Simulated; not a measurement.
Below: the electronic bands of Ge (2H polytype, cell built by hand), space group P6_3/mmc.

Method: DFT r2SCAN, scalar-relativistic, plane waves, PAW; PAW set soft_1. Run with cutoff 500 eV, 9×9×6 k-mesh, Gaussian occupations, smearing width 0.01 eV, band mesh 18×18×8, PAW set soft 1. Semilocal functionals usually give gaps that are too small, and light masses that are too light along with them. Spin–orbit coupling is left out, which can shift and split bands of the heavier elements. The cell was built by hand with ideal stacking and relaxed free-standing, without a substrate.

This is not the structure that Ge takes at ambient pressure and room temperature (diamond type); it is a model or a phase of other conditions.

The electronic bands at the labelled points (eV, zero at the Fermi level of the run; v1 is the highest filled band, c1 the lowest empty one):

| point | v4 | v3 | v2 | v1 | c1 | c2 | c3 | c4 |
| --- | --- | --- | --- | --- | --- | --- | --- | --- |
| Γ | -1.73 | -0.35 | -0.05 | -0.05 | 0.05 | 0.24 | 2.26 | 2.26 |
| halfway | -4.26 | -2.73 | -1.54 | -1.04 | 1.03 | 1.92 | 3.35 | 3.53 |
| M | -4.92 | -3.39 | -3.07 | -1.70 | 0.59 | 1.79 | 3.67 | 3.79 |
| halfway | -4.96 | -4.10 | -3.21 | -2.80 | 2.14 | 2.43 | 3.37 | 5.07 |
| K | -5.34 | -3.77 | -3.77 | -3.50 | 1.50 | 4.79 | 4.79 | 5.33 |
| halfway | -4.72 | -3.60 | -1.78 | -1.68 | 2.30 | 2.51 | 2.87 | 3.57 |
| Γ | -1.73 | -0.35 | -0.05 | -0.05 | 0.05 | 0.24 | 2.26 | 2.26 |
| halfway | -1.56 | -1.56 | -0.43 | -0.43 | 0.25 | 1.47 | 2.65 | 2.65 |
| A | -1.07 | -1.07 | -1.07 | -1.07 | 0.83 | 0.83 | 3.43 | 3.43 |
| halfway | -3.11 | -3.11 | -2.05 | -2.05 | 1.41 | 1.41 | 3.69 | 3.69 |
| L | -2.83 | -2.83 | -2.70 | -2.70 | 0.59 | 0.59 | 2.22 | 2.22 |
| halfway | -3.94 | -3.94 | -2.46 | -2.46 | 1.24 | 1.24 | 3.43 | 3.43 |
| H | -4.62 | -4.62 | -2.31 | -2.31 | 1.36 | 1.36 | 4.26 | 4.26 |
| halfway | -3.00 | -3.00 | -2.84 | -2.84 | 2.39 | 2.39 | 3.36 | 3.36 |
| A | -1.07 | -1.07 | -1.07 | -1.07 | 0.83 | 0.83 | 3.43 | 3.43 |
| jump to L | -2.83 | -2.83 | -2.70 | -2.70 | 0.59 | 0.59 | 2.22 | 2.22 |
| halfway | -4.24 | -3.21 | -2.55 | -2.05 | 0.72 | 0.74 | 2.99 | 3.66 |
| M | -4.92 | -3.39 | -3.07 | -1.70 | 0.59 | 1.79 | 3.67 | 3.79 |
| jump to H | -4.62 | -4.62 | -2.31 | -2.31 | 1.36 | 1.36 | 4.26 | 4.26 |
| halfway | -5.15 | -3.90 | -3.12 | -3.12 | 2.32 | 2.75 | 2.75 | 5.83 |
| K | -5.34 | -3.77 | -3.77 | -3.50 | 1.50 | 4.79 | 4.79 | 5.33 |

Q: What are the main numbers here, and why do they look so?

The 56 valence electrons fill 28 bands exactly, which allows a gap. The path shows a direct gap of 0.10 eV (valence top at Γ, conduction bottom at Γ).

Measured cost of this study's runs, whether or not they are used above (Ge, 4 atoms, cutoff 500 eV), all on 4 threads of Intel Xeon at 2.50GHz (Skylake/Cascade Lake), shared host:

| run | level | k-mesh | dense mesh | runs | wall time |
| --- | --- | --- | --- | --- | --- |
| SCF | r2SCAN | 6×6×4 | – | 1 | 4.3 s |
| cell relaxation | r2SCAN | 12×12×8 | – | 1 | 74 s |
| cell relaxation | r2SCAN | 9×9×6 | – | 2 | 19 to 31 s each |
| SCF, dense-mesh levels and bands, from a saved state | r2SCAN | 9×9×6 | 18×18×8 | 1 | 29 s |
| SCF and states at listed k-points, from a saved state | r2SCAN | 9×9×6 | – | 3 | 8 to 28 s each |
| SCF | r2SCAN, spin-orbit | 9×9×6 | – | 1 | 57 s |
| SCF, dense-mesh levels and bands, from a saved state | r2SCAN, spin-orbit | 9×9×6 | 18×18×8 | 1 | 3.7 min |

Each time is that of one step. Some steps read the files of earlier runs, which need not all be listed here.

[Hosts, paths, dates, database ids (printed as entryN), source tags and the programs' standing remarks are cut or masked in the printed files.]
